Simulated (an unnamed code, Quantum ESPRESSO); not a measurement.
# Mg3PN (invented, antiperovskite type): band edges in two programs, part 2 of 4

Aim: do two plane-wave programs agree on the gap, masses and deformation potentials of Mg3PN (invented, antiperovskite type)?

Quantum ESPRESSO 7.5 and the unnamed code; DFT LDA, scalar-relativistic, plane waves, PseudoDojo norm-conserving pseudopotentials.

So far, gap on the ground-state mesh (eV): step 2 (ground state, Quantum ESPRESSO) 1.69.

### Step 3. Bands over the whole zone, Quantum ESPRESSO

Transport needs the bands over the whole zone. They are solved at fixed density on 12×12×12 points, with empty bands.

nscf.in

```
 &control
  verbosity = 'high'
    calculation='nscf',
    prefix='x',
    outdir='./tmp',
    pseudo_dir='./pseudo',
 /
 &system
  nbnd = 31
    ibrav=0,
    nat=5,
    ntyp=3,
    ecutwfc=84.0,
    occupations='fixed',
 /
 &electrons
  diago_full_acc = .true.
  diago_thr_init = 1.0d-9
    conv_thr=1.0d-12,
    mixing_beta=0.7,
    electron_maxstep=100,
 /
ATOMIC_SPECIES
 P      30.9738  P.upf
 N      14.0070  N.upf
 Mg     24.3050  Mg.upf
CELL_PARAMETERS angstrom
     4.109549730    0.000000000    0.000000000
     0.000000000    4.109549730    0.000000000
     0.000000000    0.000000000    4.109549730
ATOMIC_POSITIONS crystal
 P      0.000000000   0.000000000   0.000000000
 N      0.500000000   0.500000000   0.500000000
 Mg     0.500000000   0.500000000   0.000000000
 Mg     0.500000000   0.000000000   0.500000000
 Mg     0.000000000   0.500000000   0.500000000
K_POINTS automatic
 12 12 12 0 0 0
```

The run is started by

```bash
> OMP_NUM_THREADS=1 mpirun -n 4 pw.x -nk 4 -in nscf.in > nscf.out
```

Log:

```text
[banner, memory and clock lines left out]
Program PWSCF v.7.5

     Atomic positions and unit cell read from directory:
     ./tmp/x.save/

     Message from routine setup:
     using ibrav=0 with symmetry is DISCOURAGED, use correct ibrav instead

     G-vector sticks info

     bravais-lattice index     =            0
     lattice parameter (alat)  =       7.7659  a.u.
     unit-cell volume          =     468.3595 (a.u.)^3
     number of atoms/cell      =            5
     number of atomic types    =            3
     number of electrons       =        40.00
     number of Kohn-Sham states=           31
     kinetic-energy cutoff     =      84.0000  Ry
     charge density cutoff     =     336.0000  Ry
     Exchange-correlation= SLA  PW   NOGX NOGC
                           (   1   4   0   0   0   0   0)

     celldm(1)=   7.765923  celldm(2)=   0.000000  celldm(3)=   0.000000
     celldm(4)=   0.000000  celldm(5)=   0.000000  celldm(6)=   0.000000

     crystal axes: (cart. coord. in units of alat)
               a(1) = (   1.000000   0.000000   0.000000 )
               a(2) = (   0.000000   1.000000   0.000000 )
               a(3) = (   0.000000   0.000000   1.000000 )

     reciprocal axes: (cart. coord. in units 2 pi/alat)
               b(1) = (  1.000000  0.000000  0.000000 )
               b(2) = (  0.000000  1.000000  0.000000 )
               b(3) = (  0.000000  0.000000  1.000000 )

     PseudoPot. # 1 for P  read from file:
     ./pseudo/P.upf
     Pseudo is Norm-conserving + core correction, Zval =  5.0
     Using radial grid of 1298 points,  6 beta functions with:
                l(1) =   0
                l(2) =   0
                l(3) =   1
                l(4) =   1
                l(5) =   2
                l(6) =   2

     PseudoPot. # 2 for N  read from file:
     ./pseudo/N.upf
     Pseudo is Norm-conserving + core correction, Zval =  5.0
     Using radial grid of 1058 points,  4 beta functions with:
                l(1) =   0
                l(2) =   0
                l(3) =   1
                l(4) =   1

     PseudoPot. # 3 for Mg read from file:
     ./pseudo/Mg.upf
     Pseudo is Norm-conserving, Zval = 10.0
     Using radial grid of 1510 points,  4 beta functions with:
                l(1) =   0
                l(2) =   0
                l(3) =   1
                l(4) =   1

     atomic species   valence    mass     pseudopotential
     P                 5.00    30.97380     P ( 1.00)
     N                 5.00    14.00700     N ( 1.00)
     Mg               10.00    24.30500     Mg( 1.00)

     48 Sym. Ops., with inversion, found

   Cartesian axes

     site n.     atom                  positions (alat units)
         1        P      tau(   1) = (   0.0000000   0.0000000   0.0000000  )
         2        N      tau(   2) = (   0.5000000   0.5000000   0.5000000  )
         3        Mg     tau(   3) = (   0.5000000   0.5000000   0.0000000  )
         4        Mg     tau(   4) = (   0.5000000   0.0000000   0.5000000  )
         5        Mg     tau(   5) = (   0.0000000   0.5000000   0.5000000  )

   Crystallographic axes

     site n.     atom                  positions (cryst. coord.)
         1        P      tau(   1) = (  0.0000000  0.0000000  0.0000000  )
         2        N      tau(   2) = (  0.5000000  0.5000000  0.5000000  )
         3        Mg     tau(   3) = (  0.5000000  0.5000000  0.0000000  )
         4        Mg     tau(   4) = (  0.5000000  0.0000000  0.5000000  )
         5        Mg     tau(   5) = (  0.0000000  0.5000000  0.5000000  )

     number of k points=    84
                       cart. coord. in units 2pi/alat
        k(    1) = (   0.0000000   0.0000000   0.0000000), wk =   0.0011574
        k(    2) = (   0.0000000   0.0000000   0.0833333), wk =   0.0069444
        k(    3) = (   0.0000000   0.0000000   0.1666667), wk =   0.0069444
        k(    4) = (   0.0000000   0.0000000   0.2500000), wk =   0.0069444
        k(    5) = (   0.0000000   0.0000000   0.3333333), wk =   0.0069444
        k(    6) = (   0.0000000   0.0000000   0.4166667), wk =   0.0069444
        [...]

                       cryst. coord.
        k(    1) = (   0.0000000   0.0000000   0.0000000), wk =   0.0011574
        k(    2) = (   0.0000000   0.0000000   0.0833333), wk =   0.0069444
        k(    3) = (   0.0000000   0.0000000   0.1666667), wk =   0.0069444
        k(    4) = (   0.0000000   0.0000000   0.2500000), wk =   0.0069444
        k(    5) = (   0.0000000   0.0000000   0.3333333), wk =   0.0069444
        k(    6) = (   0.0000000   0.0000000   0.4166667), wk =   0.0069444
        [...]

     Dense  grid:    48693 G-vectors     FFT dimensions: (  45,  45,  45)

     The potential is recalculated from file :
     ./tmp/x.save/charge-density

     Starting wfcs are   23 randomized atomic wfcs +    8 random wfcs

     Band Structure Calculation
     Davidson diagonalization with overlap

     Computing kpt #:     1  of    21 on this pool

     Computing kpt #:     2  of    21 on this pool

     Computing kpt #:     3  of    21 on this pool

     Computing kpt #:     4  of    21 on this pool

     Computing kpt #:     5  of    21 on this pool

     Computing kpt #:     6  of    21 on this pool

     Computing kpt #:     7  of    21 on this pool

     Computing kpt #:     8  of    21 on this pool

     Computing kpt #:     9  of    21 on this pool

     Computing kpt #:    10  of    21 on this pool

     Computing kpt #:    11  of    21 on this pool

     Computing kpt #:    12  of    21 on this pool

     Computing kpt #:    13  of    21 on this pool

     Computing kpt #:    14  of    21 on this pool

     Computing kpt #:    15  of    21 on this pool

     Computing kpt #:    16  of    21 on this pool

     Computing kpt #:    17  of    21 on this pool

     Computing kpt #:    18  of    21 on this pool

     Computing kpt #:    19  of    21 on this pool

     Computing kpt #:    20  of    21 on this pool

     Computing kpt #:    21  of    21 on this pool

     ethr =  1.00E-09,  avg # of iterations = 29.7

     End of band structure calculation

          k = 0.0000 0.0000 0.0000 (  6043 PWs)   bands (ev):

   -66.0964 -66.0839 -66.0839 -33.5946 -33.5946 -33.5946 -33.5773 -33.5773
   -33.5773 -33.4364 -33.4364 -33.4364  -5.6994  -1.4175   4.5761   4.5761
     4.5761   8.1748   8.1748   8.1748   9.8687   9.8687  10.3116  15.0782
    15.0782  15.0782  17.7252  17.7252  17.7252  18.4413  18.4413

          k = 0.0000 0.0000 0.0833 (  6087 PWs)   bands (ev):

   -66.0962 -66.0841 -66.0839 -33.5942 -33.5942 -33.5942 -33.5775 -33.5775
   -33.5774 -33.4370 -33.4366 -33.4366  -5.6777  -1.4232   4.5045   4.6067
     4.6067   7.7488   8.1193   8.1193   9.9189  10.1355  10.7249  14.9057
    14.9057  15.1372  17.3200  18.0302  18.0302  18.2759  18.3019

          k = 0.0000 0.0000 0.1667 (  6083 PWs)   bands (ev):

   -66.0956 -66.0846 -66.0839 -33.5931 -33.5930 -33.5930 -33.5780 -33.5780
   -33.5775 -33.4385 -33.4372 -33.4372  -5.6167  -1.4421   4.3396   4.6955
     4.6955   6.9975   7.9615   7.9615  10.0651  10.5751  11.7483  14.5894
    14.5894  15.3138  16.4939  17.7070  17.7070  17.8462  19.0578

          k = 0.0000 0.0000 0.2500 (  6091 PWs)   bands (ev):

   -66.0948 -66.0855 -66.0839 -33.5916 -33.5913 -33.5913 -33.5789 -33.5789
   -33.5777 -33.4407 -33.4380 -33.4380  -5.5295  -1.4771   4.1847   4.8315
     4.8315   6.2544   7.7287   7.7287  10.2924  11.1161  13.0042  14.3401
    14.3401  15.6066  15.6222  17.1665  17.1665  17.2874  19.7690

     [... levels at further points cut ...]
          k =-0.5000-0.5000-0.5000 (  6008 PWs)   bands (ev):

   -66.0880 -66.0880 -66.0880 -33.6097 -33.6097 -33.6097 -33.5564 -33.5564
   -33.5564 -33.5119 -33.4115 -33.4115  -4.9119  -0.4242   4.0459   4.0459
     4.0459   4.8516   4.8516   4.8516  12.5526  12.5526  12.5526  16.5137
    16.7962  16.7962  16.7962  20.0497  20.0497  20.5567  22.2065

     highest occupied, lowest unoccupied level (ev):     8.1748    9.8687

     XML data file, pseudopotentials, collected wavefunctions
```

Numbers from this step:

```yaml
gap_on_the_band_mesh: 1.694 eV
```

### Step 4. Effective masses, Quantum ESPRESSO

The curvature is taken from levels at small steps around each extremum, in 13 directions and at two step lengths.

bands.in, as its differences from nscf.in of step 3:

```diff
@@ -2,3 +2,3 @@
   verbosity = 'high'
-    calculation='nscf',
+    calculation='bands',
     prefix='x',
@@ -36,3 +36,12 @@
  Mg     0.000000000   0.500000000   0.500000000
-K_POINTS automatic
- 12 12 12 0 0 0
+K_POINTS crystal
+ 212
+   0.000000000  0.000000000  0.000000000 1
+   0.005232441  0.000000000  0.000000000 1
+   0.000000000  0.005232441  0.000000000 1
+   0.000000000  0.000000000  0.005232441 1
+   0.003699895  0.003699895  0.000000000 1
+   0.003699895 -0.003699895  0.000000000 1
+   0.003699895  0.000000000  0.003699895 1
+   0.003699895  0.000000000 -0.003699895 1
+      [... 204 more points cut here ...]
```

The run is started by

```bash
> OMP_NUM_THREADS=1 mpirun -n 4 pw.x -nk 4 -in bands.in > bands.out
```

Log:

```text
[banner, memory and clock lines left out]
Program PWSCF v.7.5

     Atomic positions and unit cell read from directory:
     ./tmp/x.save/

     Message from routine setup:
     using ibrav=0 with symmetry is DISCOURAGED, use correct ibrav instead

     G-vector sticks info

     bravais-lattice index     =            0
     lattice parameter (alat)  =       7.7659  a.u.
     unit-cell volume          =     468.3595 (a.u.)^3
     number of atoms/cell      =            5
     number of atomic types    =            3
     number of electrons       =        40.00
     number of Kohn-Sham states=           31
     kinetic-energy cutoff     =      84.0000  Ry
     charge density cutoff     =     336.0000  Ry
     Exchange-correlation= SLA  PW   NOGX NOGC
                           (   1   4   0   0   0   0   0)

     celldm(1)=   7.765923  celldm(2)=   0.000000  celldm(3)=   0.000000
     celldm(4)=   0.000000  celldm(5)=   0.000000  celldm(6)=   0.000000

     crystal axes: (cart. coord. in units of alat)
               a(1) = (   1.000000   0.000000   0.000000 )
               a(2) = (   0.000000   1.000000   0.000000 )
               a(3) = (   0.000000   0.000000   1.000000 )

     reciprocal axes: (cart. coord. in units 2 pi/alat)
               b(1) = (  1.000000  0.000000  0.000000 )
               b(2) = (  0.000000  1.000000  0.000000 )
               b(3) = (  0.000000  0.000000  1.000000 )

     PseudoPot. # 1 for P  read from file:
     ./pseudo/P.upf
     Pseudo is Norm-conserving + core correction, Zval =  5.0
     Using radial grid of 1298 points,  6 beta functions with:
                l(1) =   0
                l(2) =   0
                l(3) =   1
                l(4) =   1
                l(5) =   2
                l(6) =   2

     PseudoPot. # 2 for N  read from file:
     ./pseudo/N.upf
     Pseudo is Norm-conserving + core correction, Zval =  5.0
     Using radial grid of 1058 points,  4 beta functions with:
                l(1) =   0
                l(2) =   0
                l(3) =   1
                l(4) =   1

     PseudoPot. # 3 for Mg read from file:
     ./pseudo/Mg.upf
     Pseudo is Norm-conserving, Zval = 10.0
     Using radial grid of 1510 points,  4 beta functions with:
                l(1) =   0
                l(2) =   0
                l(3) =   1
                l(4) =   1

     atomic species   valence    mass     pseudopotential
     P                 5.00    30.97380     P ( 1.00)
     N                 5.00    14.00700     N ( 1.00)
     Mg               10.00    24.30500     Mg( 1.00)

     48 Sym. Ops., with inversion, found

   Cartesian axes

     site n.     atom                  positions (alat units)
         1        P      tau(   1) = (   0.0000000   0.0000000   0.0000000  )
         2        N      tau(   2) = (   0.5000000   0.5000000   0.5000000  )
         3        Mg     tau(   3) = (   0.5000000   0.5000000   0.0000000  )
         4        Mg     tau(   4) = (   0.5000000   0.0000000   0.5000000  )
         5        Mg     tau(   5) = (   0.0000000   0.5000000   0.5000000  )

   Crystallographic axes

     site n.     atom                  positions (cryst. coord.)
         1        P      tau(   1) = (  0.0000000  0.0000000  0.0000000  )
         2        N      tau(   2) = (  0.5000000  0.5000000  0.5000000  )
         3        Mg     tau(   3) = (  0.5000000  0.5000000  0.0000000  )
         4        Mg     tau(   4) = (  0.5000000  0.0000000  0.5000000  )
         5        Mg     tau(   5) = (  0.0000000  0.5000000  0.5000000  )

     number of k points=   212
                       cart. coord. in units 2pi/alat
        k(    1) = (   0.0000000   0.0000000   0.0000000), wk =   0.0094340
        k(    2) = (   0.0052324   0.0000000   0.0000000), wk =   0.0094340
        k(    3) = (   0.0000000   0.0052324   0.0000000), wk =   0.0094340
        k(    4) = (   0.0000000   0.0000000   0.0052324), wk =   0.0094340
        k(    5) = (   0.0036999   0.0036999   0.0000000), wk =   0.0094340
        k(    6) = (   0.0036999  -0.0036999   0.0000000), wk =   0.0094340
        [...]

                       cryst. coord.
        k(    1) = (   0.0000000   0.0000000   0.0000000), wk =   0.0094340
        k(    2) = (   0.0052324   0.0000000   0.0000000), wk =   0.0094340
        k(    3) = (   0.0000000   0.0052324   0.0000000), wk =   0.0094340
        k(    4) = (   0.0000000   0.0000000   0.0052324), wk =   0.0094340
        k(    5) = (   0.0036999   0.0036999   0.0000000), wk =   0.0094340
        k(    6) = (   0.0036999  -0.0036999   0.0000000), wk =   0.0094340
        [...]

     Dense  grid:    48693 G-vectors     FFT dimensions: (  45,  45,  45)

     The potential is recalculated from file :
     ./tmp/x.save/charge-density

     Starting wfcs are   23 randomized atomic wfcs +    8 random wfcs

     Band Structure Calculation
     Davidson diagonalization with overlap

     Computing kpt #:     1  of    53 on this pool

     Computing kpt #:     2  of    53 on this pool

     Computing kpt #:     3  of    53 on this pool

     Computing kpt #:     4  of    53 on this pool

     Computing kpt #:     5  of    53 on this pool

     Computing kpt #:     6  of    53 on this pool

     Computing kpt #:     7  of    53 on this pool

     Computing kpt #:     8  of    53 on this pool

     Computing kpt #:     9  of    53 on this pool

     Computing kpt #:    10  of    53 on this pool

     Computing kpt #:    11  of    53 on this pool

     Computing kpt #:    12  of    53 on this pool

     Computing kpt #:    13  of    53 on this pool

     Computing kpt #:    14  of    53 on this pool

     Computing kpt #:    15  of    53 on this pool

     Computing kpt #:    16  of    53 on this pool

[...]
Computing kpt #:    46  of    53 on this pool

     Computing kpt #:    47  of    53 on this pool

     Computing kpt #:    48  of    53 on this pool

     Computing kpt #:    49  of    53 on this pool

     Computing kpt #:    50  of    53 on this pool

     Computing kpt #:    51  of    53 on this pool

     Computing kpt #:    52  of    53 on this pool

     Computing kpt #:    53  of    53 on this pool

     ethr =  1.00E-09,  avg # of iterations = 33.9

     End of band structure calculation

          k = 0.0000 0.0000 0.0000 (  6043 PWs)   bands (ev):

   -66.0964 -66.0839 -66.0839 -33.5946 -33.5946 -33.5946 -33.5773 -33.5773
   -33.5773 -33.4364 -33.4364 -33.4364  -5.6994  -1.4175   4.5761   4.5761
     4.5761   8.1748   8.1748   8.1748   9.8687   9.8687  10.3116  15.0782
    15.0782  15.0782  17.7252  17.7252  17.7252  18.4413  18.4413

          k = 0.0052 0.0000 0.0000 (  6043 PWs)   bands (ev):

   -66.0964 -66.0839 -66.0839 -33.5946 -33.5946 -33.5946 -33.5773 -33.5773
   -33.5773 -33.4364 -33.4364 -33.4364  -5.6993  -1.4175   4.5758   4.5762
     4.5762   8.1726   8.1746   8.1746   9.8689   9.8703  10.3132  15.0774
    15.0774  15.0785  17.7233  17.7267  17.7267  18.4405  18.4405

          k = 0.0000 0.0052 0.0000 (  6043 PWs)   bands (ev):

   -66.0964 -66.0839 -66.0839 -33.5946 -33.5946 -33.5946 -33.5773 -33.5773
   -33.5773 -33.4364 -33.4364 -33.4364  -5.6993  -1.4175   4.5758   4.5762
     4.5762   8.1726   8.1746   8.1746   9.8689   9.8703  10.3132  15.0774
    15.0774  15.0785  17.7233  17.7267  17.7267  18.4405  18.4405

          k = 0.0000 0.0000 0.0052 (  6043 PWs)   bands (ev):

   -66.0964 -66.0839 -66.0839 -33.5946 -33.5946 -33.5946 -33.5773 -33.5773
   -33.5773 -33.4364 -33.4364 -33.4364  -5.6993  -1.4175   4.5758   4.5762
     4.5762   8.1726   8.1746   8.1746   9.8689   9.8703  10.3132  15.0774
    15.0774  15.0785  17.7233  17.7267  17.7267  18.4405  18.4405

     [... levels at further points cut ...]
          k = 0.0302-0.5302-0.5302 (  6106 PWs)   bands (ev):

   -66.0886 -66.0880 -66.0875 -33.6096 -33.5853 -33.5853 -33.5802 -33.5801
   -33.5566 -33.4788 -33.4428 -33.4118  -5.1106  -0.9062   2.7174   2.7491
     5.3643   7.1702   7.2302   7.6703  10.0814  10.8924  12.3176  12.3547
    16.7276  16.7803  17.4475  17.5439  19.3979  19.7241  19.8681

     XML data file, pseudopotentials, collected wavefunctions
```

This step gave:

| Property | Result |
| --- | --- |
| gap | 1.694 eV |
| least direct gap at the extrema | 1.694 eV |

Principal masses from central differences at 0.008 and 0.03 1/Å; none where several bands meet, where no mass tensor could be fitted or where the gap at the point is too small for a parabola; 0.04 and 0.08 1/Å away from Γ, extrapolated to zero step, since the plane-wave count jumps with k. Band extrema:

| band | point | k1 | k2 | k3 | valleys in the zone | degeneracy | E - E_VBM (eV) | direct gap there (eV) | m1 (m_e) | m2 (m_e) | m3 (m_e) | DOS mass of one valley (m_e) | conductivity mass (m_e) | non-parabolicity (1/eV) |
| --- | --- | --- | --- | --- | --- | --- | --- | --- | --- | --- | --- | --- | --- | --- |
| conduction | Γ | 0 | 0 | 0 | 1 | 2 | 1.694 | 1.694 | - | - | - | - | - | - |
| conduction | M | 0 | -0.5 | -0.5 | 3 | 1 | 1.824 | 2.268 | 0.256 | 0.256 | 0.351 | 0.284 | 0.281 | - |
| valence | Γ | 0 | 0 | 0 | 1 | 3 | 0 | 1.694 | - | - | - | - | - | - |
| valence | M | 0 | -0.5 | -0.5 | 3 | 1 | -0.4439 | 2.268 | 0.15 | 1.26 | 1.26 | 0.621 | 0.363 | - |

Cartesian directions of the cell. Directional masses, by row:

| band | point | branch from the edge | offset from the edge (eV) | m along 100 (m_e) | m along 010 (m_e) | m along 001 (m_e) | m along 110 (m_e) | m along 101 (m_e) | m along 011 (m_e) | m along 111 (m_e) |
| --- | --- | --- | --- | --- | --- | --- | --- | --- | --- | --- |
| conduction | Γ | 1 | 0 | 1.23 | 1.23 | 1.23 | 0.442 | 0.442 | 0.442 | 0.269 |
| conduction | Γ | 2 | 0 | 0.151 | 0.151 | 0.151 | 0.194 | 0.194 | 0.194 | 0.269 |
| conduction | M | 1 | 0 | 0.351 | 0.256 | 0.256 | 0.296 | 0.296 | 0.256 | 0.282 |
| valence | Γ | 1 | 0 | 1.1 | 1.1 | 1.1 | 1.1 | 1.1 | 1.1 | 0.569 |
| valence | Γ | 2 | 0 | 1.1 | 1.1 | 1.1 | 0.458 | 0.458 | 0.458 | 0.569 |
| valence | Γ | 3 | 0 | 0.113 | 0.113 | 0.113 | 0.132 | 0.132 | 0.132 | 0.14 |
| valence | M | 1 | 0 | 0.15 | 1.26 | 1.26 | 0.267 | 0.267 | 1.26 | 0.364 |

The refined gap is 1.694 eV, within a few meV of the value on the ground-state mesh. The valence top is threefold here, which spin–orbit coupling would split.

(Part 2 of 4 ends here.)

[Launcher and loader lines and one remark on files are left out of these logs.]

[Logs are printed without paths, hosts, clocks, repeated set-up lines and the standing remarks that a program may print on its own settings, such as how far it seeks lower states.]

[Hosts, paths, dates, database ids (printed as entryN), source tags and the programs' standing remarks are cut or masked in the printed files.]
